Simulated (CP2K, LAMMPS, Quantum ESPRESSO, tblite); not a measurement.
# Running glassy 57SiO2-43MgO (mol %) (59 atoms) with CP2K, part 2 of 3

Wanted: CP2K inputs and outputs for glassy 57SiO2-43MgO (mol %) (59 atoms), checked against a plane-wave reference.

Program: CP2K 2026.2; the method stands at each step. Banners, paths, timers and routine set-up lines are dropped from the logs unmarked, and long logs keep their key lines alone; longer cuts are marked.

So far. Step 2 (PBE, DZVP-UZH, 1200/60 Ry, diagonalisation): Forces lie 15 % from the reference's. Step 3 (GFN1-xTB, OT DIIS): Against the first run (15 %), the force difference from the reference is 45 %; the model has changed, so this is no error of the program alone.

### Step 4. LDA, DZVP-MOLOPT-SR, 1200/60 Ry, OT DIIS

Method: Kohn-Sham DFT, LDA, GTH-PADE pseudopotentials, Gaussian and plane waves, DZVP-MOLOPT-SR-GTH, orbital transformation.

The input, input.inp:

```
&GLOBAL
  PROJECT cell
  RUN_TYPE ENERGY_FORCE
  PRINT_LEVEL LOW
&END GLOBAL
&FORCE_EVAL
  METHOD QS
  STRESS_TENSOR ANALYTICAL
  &DFT
    BASIS_SET_FILE_NAME BASIS_MOLOPT
    POTENTIAL_FILE_NAME GTH_POTENTIALS
    &MGRID
      CUTOFF 1200
      REL_CUTOFF 60
      NGRIDS 5
    &END MGRID
    &QS
      EPS_DEFAULT 1.0E-12
    &END QS
    &SCF
      SCF_GUESS ATOMIC
      EPS_SCF 1.0E-06
      MAX_SCF 30
      &OT
        MINIMIZER DIIS
        PRECONDITIONER FULL_ALL
        ENERGY_GAP 0.001
      &END OT
      &OUTER_SCF
        EPS_SCF 1.0E-06
        MAX_SCF 8
      &END OUTER_SCF
      &PRINT
        &RESTART OFF
        &END RESTART
      &END PRINT
    &END SCF
    &XC
      &XC_FUNCTIONAL PADE
      &END XC_FUNCTIONAL
    &END XC
    &PRINT
      &MULLIKEN ON
      &END MULLIKEN
      &HIRSHFELD ON
        SHAPE_FUNCTION DENSITY
      &END HIRSHFELD
      &MO_CUBES
        NHOMO 1
        NLUMO 4
        WRITE_CUBE F
      &END MO_CUBES
    &END PRINT
  &END DFT
  &SUBSYS
    &CELL
      A 9.22139 0.00000 0.00000
      B 0.00000 9.22139 0.00000
      C 0.00000 0.00000 9.22139
    &END CELL
    &COORD
      SCALED
[... 59 atom lines left out: the same atoms as in the first run ...]
    &END COORD
    &KIND Si
      BASIS_SET DZVP-MOLOPT-SR-GTH-q4
      POTENTIAL GTH-PADE-q4
    &END KIND
    &KIND Mg
      BASIS_SET DZVP-MOLOPT-SR-GTH-q10
      POTENTIAL GTH-PADE-q10
    &END KIND
    &KIND O
      BASIS_SET DZVP-MOLOPT-SR-GTH-q6
      POTENTIAL GTH-PADE-q6
    &END KIND
  &END SUBSYS
  &PRINT
    &FORCES ON
    &END FORCES
    &STRESS_TENSOR ON
    &END STRESS_TENSOR
  &END PRINT
&END FORCE_EVAL
```

Started as:

```bash
$ OMP_NUM_THREADS=1 mpirun -np 4 cp2k.psmp -i input.inp > output.txt
```

Numbers of over 12 decimals in the logs are rounded to 6 here.

What it wrote:

```text
CP2K| version string:                                       CP2K version 2026.2
 CP2K| Input file name                                                 input.inp
 GLOBAL| Basis set file name                                        BASIS_MOLOPT
 GLOBAL| Potential file name                                      GTH_POTENTIALS
 GLOBAL| Run type                                                   ENERGY_FORCE
 GLOBAL| Total number of message passing processes                             4
 GLOBAL| Number of threads for this process                                    1
[... lines left out ...]
 Number of electrons:                                                        368
[... lines left out ...]
  Step     Update method    Convergence         Total energy    Change
[... lines left out ...]
  Total energy:                                             -1262.875343
[... lines left out ...]
  Step     Update method    Convergence         Total energy    Change
[... lines left out ...]
  *** SCF run converged in     6 steps ***
[... lines left out ...]
  Total energy:                                             -1262.876110
[... lines left out ...]
  outer SCF loop converged in   2 iterations or   36 steps
[... lines left out ...]
 Fermi Energy [eV] :    3.571528
  Using OT eigensolver for additional unoccupied orbitals spin            1
  Lowest Eigenvalues of the unoccupied subspace spin            1
 OT| Eigensolver reached convergence in 163 iterations
       0.20160547      0.26270198      0.27623484      0.28102753
 HOMO - LUMO gap [eV] :    1.914435
 ENERGY| Total FORCE_EVAL ( QS ) energy [hartree]          -1262.876110
 FORCES| Atomic forces [hartree/bohr]
 FORCES|   Atom     x               y               z               |f|
 FORCES|      1  4.08657466E-02  2.39108747E-03 -6.59491541E-04   4.09409510E-02
 FORCES|      2  6.89376611E-06 -4.68653660E-03 -8.01060403E-03   9.28081083E-03
 FORCES|      3  2.26758168E-02  3.36312748E-02  2.25647991E-02   4.64157890E-02
[...]
FORCES|     58  5.28450551E-03 -1.32103559E-02 -1.22628621E-02   1.87834312E-02
 FORCES|     59  8.19847635E-03 -1.23356863E-02  5.41852480E-03   1.57716385E-02
 FORCES| Sum    -5.46668700E-06 -3.38323054E-03  1.29101509E-03
 FORCES| Total atomic force                                       3.62118748E-03
 STRESS| Analytical stress tensor [bar]
 STRESS|                        x                   y                   z
 STRESS|      x       -3.00319217395E+04  -1.16487635681E+03  -1.32683881210E+04
 STRESS|      y       -1.16487635681E+03  -1.46840168745E+04  -1.21358298114E+04
 STRESS|      z       -1.32683881210E+04  -1.21358298114E+04  -3.99782448701E+03
 STRESS| 1/3 Trace                                            -1.62379210337E+04
```

Compared with the plane-wave run:

```yaml
r_m_s_force_component: 1.119 eV/Å
r_m_s_difference_of_force_components: 276.1 meV/Å
longest_difference_of_force_vectors: 1062 meV/Å
force_difference_over_r_m_s_force: 21.65 %
slope_of_forces_against_the_reference_s: 0.8612
correlation_of_force_components: 0.9819
spacing_of_highest_filled_and_lowest_empty_level: 1.914 eV
gap_difference: -0.4038 eV
pressure: -1.624 GPa
pressure_difference: -6.18 GPa
```

Against the first run (15 %), the force difference from the reference is 22 % (36 SCF steps against 15); the model has changed, so this is no error of the program alone.

### Step 5. PBE, SZV-MOLOPT-SR, 1200/60 Ry, OT DIIS

Method: Kohn-Sham DFT, PBE, GTH-PBE pseudopotentials, Gaussian and plane waves, SZV-MOLOPT-SR-GTH, orbital transformation.

Edit input.inp of step 4 so:

```diff
@@ -38,3 +38,3 @@
     &XC
-      &XC_FUNCTIONAL PADE
+      &XC_FUNCTIONAL PBE
       &END XC_FUNCTIONAL
@@ -60,17 +60,17 @@
     &END CELL
-    &COORD
-      SCALED
-[... 59 atom lines left out: the same atoms as in the first run ...]
-    &END COORD
+    &TOPOLOGY
+      COORD_FILE_NAME structure.xyz
+      COORD_FILE_FORMAT XYZ
+    &END TOPOLOGY
     &KIND Si
-      BASIS_SET DZVP-MOLOPT-SR-GTH-q4
-      POTENTIAL GTH-PADE-q4
+      BASIS_SET SZV-MOLOPT-SR-GTH-q4
+      POTENTIAL GTH-PBE-q4
     &END KIND
     &KIND Mg
-      BASIS_SET DZVP-MOLOPT-SR-GTH-q10
-      POTENTIAL GTH-PADE-q10
+      BASIS_SET SZV-MOLOPT-SR-GTH-q10
+      POTENTIAL GTH-PBE-q10
     &END KIND
     &KIND O
-      BASIS_SET DZVP-MOLOPT-SR-GTH-q6
-      POTENTIAL GTH-PADE-q6
+      BASIS_SET SZV-MOLOPT-SR-GTH-q6
+      POTENTIAL GTH-PBE-q6
     &END KIND
```

The input, structure.xyz:

```xyz
59

Si 3.88147 5.97103 5.79684
Si 2.21599 1.93926 0.98863
Si 1.02376 8.45140 9.08076
Si 3.01669 6.22103 0.78465
Si 6.87344 6.24353 4.62176
Si 7.31846 2.48710 7.36346
Si 1.57870 6.01447 3.55687
Si 8.34444 5.29999 8.44818
Si 8.93599 8.47575 4.18928
Si 7.38218 1.55528 2.56465
Si 9.14780 4.00817 1.97946
Si 4.64481 2.74724 2.62754
Si 7.46269 0.02361 8.91478
Mg 3.06519 2.90566 5.39802
Mg 4.41797 0.95322 7.82647
Mg 0.62171 1.27440 6.66411
Mg 1.74459 4.48086 7.45725
Mg 2.77794 8.64302 6.10622
Mg 4.35554 3.55466 8.59092
Mg 6.11314 5.59738 1.40543
[... 35 atom lines left out ...]
O 2.03866 7.30242 0.22104
O 8.05387 2.98810 2.58789
O 2.86711 4.88807 9.11433
O 1.19998 3.12356 6.05255
```

Started as:

```bash
$ OMP_NUM_THREADS=2 cp2k.psmp -i input.inp > output.txt
```

What it wrote:

```text
CP2K| version string:                                       CP2K version 2026.2
 CP2K| Input file name                                                 input.inp
 GLOBAL| Basis set file name                                        BASIS_MOLOPT
 GLOBAL| Potential file name                                      GTH_POTENTIALS
 GLOBAL| Run type                                                   ENERGY_FORCE
 GLOBAL| Total number of message passing processes                             1
 GLOBAL| Number of threads for this process                                    2
 TOTAL NUMBERS AND MAXIMUM NUMBERS
  Total number of            - Atomic kinds:                                   3
                             - Atoms:                                         59
[... lines left out ...]
 Number of electrons:                                                        368
[... lines left out ...]
  Step     Update method    Convergence         Total energy    Change
[... lines left out ...]
  Total energy:                                             -1259.224893
[... lines left out ...]
  Step     Update method    Convergence         Total energy    Change
[... lines left out ...]
  *** SCF run converged in    10 steps ***
[... lines left out ...]
  Total energy:                                             -1259.243955
[... lines left out ...]
  outer SCF loop converged in   2 iterations or   40 steps
[... lines left out ...]
  Total Charge                                                           -0.000
 !-----------------------------------------------------------------------------!
  Eigenvalues of the occupied subspace spin            1
      -2.69533130     -2.67892811     -2.67439708     -2.66796890
      -2.66371532     -2.66117226     -2.64600374     -2.63992302
      -2.63168944     -2.62609481     -1.47426253     -1.47082667
[...]
0.20729919      0.22402613      0.24780576      0.25740111
 Fermi Energy [eV] :    7.004240
  Using OT eigensolver for additional unoccupied orbitals spin            1
  Lowest Eigenvalues of the unoccupied subspace spin            1
 OT| Eigensolver reached convergence in 75 iterations
       0.27994695      0.37502526      0.38496290      0.40104195
 HOMO - LUMO gap [eV] :    0.613504
 ENERGY| Total FORCE_EVAL ( QS ) energy [hartree]          -1259.243955
 FORCES| Atomic forces [hartree/bohr]
 FORCES|   Atom     x               y               z               |f|
 FORCES|      1  3.65276674E-02  4.41007289E-03 -1.05243893E-02   3.82685511E-02
 FORCES|      2 -6.28932848E-04  2.03612861E-03 -8.90367471E-03   9.15515154E-03
 FORCES|      3  1.35809124E-02  1.48606439E-02  3.76154531E-02   4.26638281E-02
[...]
FORCES|     58  3.16564561E-03 -6.88089702E-02 -5.41854894E-02   8.76399621E-02
 FORCES|     59  6.38184930E-03 -1.52549882E-02  9.38861960E-03   1.90154896E-02
 FORCES| Sum     1.00401778E-03 -1.97520829E-02  5.15636976E-03
 FORCES| Total atomic force                                       2.04387128E-02
 STRESS| Analytical stress tensor [bar]
 STRESS|                        x                   y                   z
 STRESS|      x        2.39608551613E+05  -7.50324789843E+02  -1.59855378548E+04
 STRESS|      y       -7.50324789843E+02   2.22186767733E+05  -1.41941779259E+04
 STRESS|      z       -1.59855378548E+04  -1.41941779259E+04   2.35006794794E+05
 STRESS| 1/3 Trace                                             2.32267371380E+05
```

Against the reference:

- r.m.s. force component: 2.195 eV/Å
- r.m.s. difference of force components: 1123 meV/Å
- longest difference of force vectors: 3926 meV/Å
- force difference over r.m.s. force: 88.06 %
- slope of forces against the reference's: 1.592
- correlation of force components: 0.9255
- gap (highest filled to lowest empty level): 0.6135 eV
- gap difference: -1.705 eV
- pressure: 23.23 GPa
- pressure difference: 18.67 GPa

This is a coarse setting, run to see what it loses.

Against the first run (15 %), the force difference from the reference is 88 % (40 SCF steps against 15).

The difference per atom is largest on O (2.1 eV/Å on average, against 0.82 on Mg). The forces add up to 1.1 eV/Å instead of zero, usually a sign of too coarse a grid.

### Step 6. PBE, DZVP-MOLOPT-SR, 1200/60 Ry, OT DIIS

Method: Kohn-Sham DFT, PBE, GTH-PBE pseudopotentials, Gaussian and plane waves, DZVP-MOLOPT-SR-GTH, orbital transformation.

Edit input.inp of step 5 so:

```diff
@@ -65,3 +65,3 @@
     &KIND Si
-      BASIS_SET SZV-MOLOPT-SR-GTH-q4
+      BASIS_SET DZVP-MOLOPT-SR-GTH-q4
       POTENTIAL GTH-PBE-q4
@@ -69,3 +69,3 @@
     &KIND Mg
-      BASIS_SET SZV-MOLOPT-SR-GTH-q10
+      BASIS_SET DZVP-MOLOPT-SR-GTH-q10
       POTENTIAL GTH-PBE-q10
@@ -73,3 +73,3 @@
     &KIND O
-      BASIS_SET SZV-MOLOPT-SR-GTH-q6
+      BASIS_SET DZVP-MOLOPT-SR-GTH-q6
       POTENTIAL GTH-PBE-q6
```

structure.xyz is that of step 5.

Started as:

```bash
$ OMP_NUM_THREADS=1 mpirun -np 4 cp2k.psmp -i input.inp > output.txt
```

What it wrote:

```text
CP2K| version string:                                       CP2K version 2026.2
 CP2K| Input file name                                                 input.inp
 GLOBAL| Basis set file name                                        BASIS_MOLOPT
 GLOBAL| Potential file name                                      GTH_POTENTIALS
 GLOBAL| Run type                                                   ENERGY_FORCE
 GLOBAL| Total number of message passing processes                             4
 GLOBAL| Number of threads for this process                                    1
 TOTAL NUMBERS AND MAXIMUM NUMBERS
  Total number of            - Atomic kinds:                                   3
                             - Atoms:                                         59
[... lines left out ...]
 Number of electrons:                                                        368
[... lines left out ...]
  Step     Update method    Convergence         Total energy    Change
[... lines left out ...]
  Total energy:                                             -1264.016042
[... lines left out ...]
  Step     Update method    Convergence         Total energy    Change
[... lines left out ...]
  *** SCF run converged in     6 steps ***
[... lines left out ...]
  Total energy:                                             -1264.016752
[... lines left out ...]
  outer SCF loop converged in   2 iterations or   36 steps
[... lines left out ...]
  Total Charge                                                           -0.000
 !-----------------------------------------------------------------------------!
  Eigenvalues of the occupied subspace spin            1
      -2.65590821     -2.65363581     -2.63819975     -2.62795603
      -2.62682546     -2.62664924     -2.61353783     -2.61308919
      -2.61022053     -2.60607509     -1.43466232     -1.43236278
[...]
0.09854075      0.12010787      0.13585771      0.14587093
 Fermi Energy [eV] :    3.969350
  Using OT eigensolver for additional unoccupied orbitals spin            1
  Lowest Eigenvalues of the unoccupied subspace spin            1
 OT| Eigensolver reached convergence in 165 iterations
       0.22153397      0.28386066      0.29693974      0.30222144
 HOMO - LUMO gap [eV] :    2.058896
 ENERGY| Total FORCE_EVAL ( QS ) energy [hartree]          -1264.016752
 FORCES| Atomic forces [hartree/bohr]
 FORCES|   Atom     x               y               z               |f|
 FORCES|      1  4.10581940E-02  2.90259402E-03 -1.33910459E-03   4.11824422E-02
 FORCES|      2  6.22392833E-04 -4.08373901E-03 -8.80906822E-03   9.72954162E-03
 FORCES|      3  2.09180122E-02  3.40807104E-02  2.44701074E-02   4.68811711E-02
[...]
FORCES|     58  4.06911174E-03 -1.85565484E-02 -1.44822116E-02   2.38880223E-02
 FORCES|     59  8.33600070E-03 -1.28275503E-02  4.63780482E-03   1.59857495E-02
 FORCES| Sum     4.62115375E-04 -1.99889952E-02  5.37712294E-03
 FORCES| Total atomic force                                       2.07047562E-02
 STRESS| Analytical stress tensor [bar]
 STRESS|                        x                   y                   z
 STRESS|      x        4.31987619795E+04  -2.63838283980E+03  -1.36707104436E+04
 STRESS|      y       -2.63838283980E+03   5.31428877318E+04  -1.25114808527E+04
 STRESS|      z       -1.36707104436E+04  -1.25114808527E+04   6.38705321161E+04
 STRESS| 1/3 Trace                                             5.34040606091E+04
```

Numbers from this run, and their distance from the reference:

```yaml
r_m_s_force_component: 1.234 eV/Å
r_m_s_difference_of_force_components: 203.9 meV/Å
longest_difference_of_force_vectors: 904.6 meV/Å
force_difference_over_r_m_s_force: 15.98 %
slope_of_forces_against_the_reference_s: 0.9547
correlation_of_force_components: 0.9874
spacing_of_highest_filled_and_lowest_empty_level: 2.059 eV
gap_difference: -0.2593 eV
pressure: 5.34 GPa
pressure_difference: 0.7841 GPa
```

Against the first run (15 %), the force difference from the reference is 16 % (36 SCF steps against 15).

The forces add up to 1.1 eV/Å instead of zero, usually a sign of too coarse a grid.

### Step 7. PBE, DZVP-MOLOPT-SR, 1200/60 Ry, SIGN filter 1e-04, SCF 1e-05

Method: Kohn-Sham DFT, PBE, GTH-PBE pseudopotentials, Gaussian and plane waves, DZVP-MOLOPT-SR-GTH, linear-scaling purification of the density matrix.

The input, input.inp:

```
&GLOBAL
  PROJECT cell
  RUN_TYPE ENERGY_FORCE
  PRINT_LEVEL LOW
&END GLOBAL
&FORCE_EVAL
  METHOD QS
  STRESS_TENSOR ANALYTICAL
  &DFT
    BASIS_SET_FILE_NAME BASIS_MOLOPT
    POTENTIAL_FILE_NAME GTH_POTENTIALS
    &MGRID
      CUTOFF 1200
      REL_CUTOFF 60
      NGRIDS 5
    &END MGRID
    &QS
      EPS_DEFAULT 1.0E-10
      LS_SCF T
    &END QS
    &LS_SCF
      PURIFICATION_METHOD SIGN
      EPS_FILTER 1.0E-04
      EPS_SCF 1.0E-05
      MAX_SCF 60
      S_PRECONDITIONER ATOMIC
      MIXING_FRACTION 0.45
      REPORT_ALL_SPARSITIES F
    &END LS_SCF
    &XC
      &XC_FUNCTIONAL PBE
      &END XC_FUNCTIONAL
    &END XC
    &PRINT
      &MULLIKEN ON
      &END MULLIKEN
    &END PRINT
  &END DFT
  &SUBSYS
    &CELL
      A 9.22139 0.00000 0.00000
      B 0.00000 9.22139 0.00000
      C 0.00000 0.00000 9.22139
    &END CELL
    &COORD
[... 59 atom lines left out: the same atoms as in the first run ...]
    &END COORD
    &KIND Si
      BASIS_SET DZVP-MOLOPT-SR-GTH-q4
      POTENTIAL GTH-PBE-q4
    &END KIND
    &KIND Mg
      BASIS_SET DZVP-MOLOPT-SR-GTH-q10
      POTENTIAL GTH-PBE-q10
    &END KIND
    &KIND O
      BASIS_SET DZVP-MOLOPT-SR-GTH-q6
      POTENTIAL GTH-PBE-q6
    &END KIND
  &END SUBSYS
  &PRINT
    &FORCES ON
    &END FORCES
    &STRESS_TENSOR ON
    &END STRESS_TENSOR
  &END PRINT
&END FORCE_EVAL
```

What it wrote:

```text
CP2K| version string:                                       CP2K version 2026.2
 CP2K| Input file name                                                 input.inp
 GLOBAL| Basis set file name                                        BASIS_MOLOPT
 GLOBAL| Potential file name                                      GTH_POTENTIALS
 GLOBAL| Run type                                                   ENERGY_FORCE
 GLOBAL| Total number of message passing processes                             4
 GLOBAL| Number of threads for this process                                    1
[... lines left out ...]
 Re-scaling the density matrix to get the right number of electrons
[... lines left out ...]
 Density matrix:  iter, mu, trace error:  1  -0.100000000   -39.009539706
 Density matrix:  iter, mu, trace error:  2  -0.090000000   -30.999749514
[... lines left out ...]
 Density matrix:  iter, mu, trace error:  3  -0.070000000   -13.991338702
[... lines left out ...]
 Density matrix:  iter, mu, trace error:  1   0.200000000     0.000030932
[... lines left out ...]
 Density matrix:  iter, mu, trace error:  1   0.200000000     0.001659002
[... lines left out ...]
 SCF run converged in     6 steps.
[... lines left out ...]
      59     O        3          7.201938                             -1.201938
 # Total charge                            368.000513                 -0.000513
 !-----------------------------------------------------------------------------!
 ENERGY| Total FORCE_EVAL ( QS ) energy [hartree]          -1264.016817
 FORCES| Atomic forces [hartree/bohr]
 FORCES|   Atom     x               y               z               |f|
 FORCES|      1  4.04253405E-02  2.25091359E-03  1.28277402E-03   4.05082741E-02
 FORCES|      2  6.17806211E-04 -3.40748946E-03 -9.86692844E-03   1.04570046E-02
 FORCES|      3  2.13712933E-02  3.35892543E-02  2.44745816E-02   4.67330218E-02
[...]
FORCES|     58  3.82984551E-03 -1.84521461E-02 -1.41946705E-02   2.35931788E-02
 FORCES|     59  8.02015016E-03 -1.27155248E-02  4.41438455E-03   1.56682536E-02
 FORCES| Sum     4.60321568E-04 -1.99944242E-02  5.35958655E-03
 FORCES| Total atomic force                                       2.07054114E-02
 STRESS| Analytical stress tensor [bar]
 STRESS|                        x                   y                   z
 STRESS|      x        4.54976202119E+04  -2.91972908813E+03  -1.33940836715E+04
 STRESS|      y       -2.91972908813E+03   5.58095770067E+04  -1.27384220678E+04
 STRESS|      z       -1.33940836715E+04  -1.27384220678E+04   6.56037438750E+04
 STRESS| 1/3 Trace                                             5.56369803645E+04
```

Against the reference:

| Quantity | Value |
| --- | --- |
| r.m.s. force component | 1.229 eV/Å |
| r.m.s. difference of force components | 222.9 meV/Å |
| longest difference of force vectors | 909.3 meV/Å |
| force difference over r.m.s. force | 17.48 % |
| slope of forces against the reference's | 0.9486 |
| correlation of force components | 0.9849 |
| pressure | 5.564 GPa |
| pressure difference | 1.007 GPa |
| energy less the same-level run's | -0.0299 meV/atom |
| r.m.s. force difference from the same-level run | 43.58 meV/Å |

This is a coarse setting, run to see what it loses.

Against the first run (15 %), the force difference from the reference is 17 % (6 SCF steps against 15).

The forces add up to 1.1 eV/Å instead of zero, usually a sign of too coarse a grid.

[end of part 2 of 3]

[Also dropped from logs without a mark: logging warnings of Python, and SIESTA's first energy breakdown and zero terms.]

[Logs are printed without paths, hosts, clocks, repeated set-up lines and the standing remarks that a program may print on its own settings, such as how far it seeks lower states.]

[Hosts, paths, dates, database ids (printed as entryN), source tags and the programs' standing remarks are cut or masked in the printed files.]

[This study's Quantum ESPRESSO runs used version 7.5.]
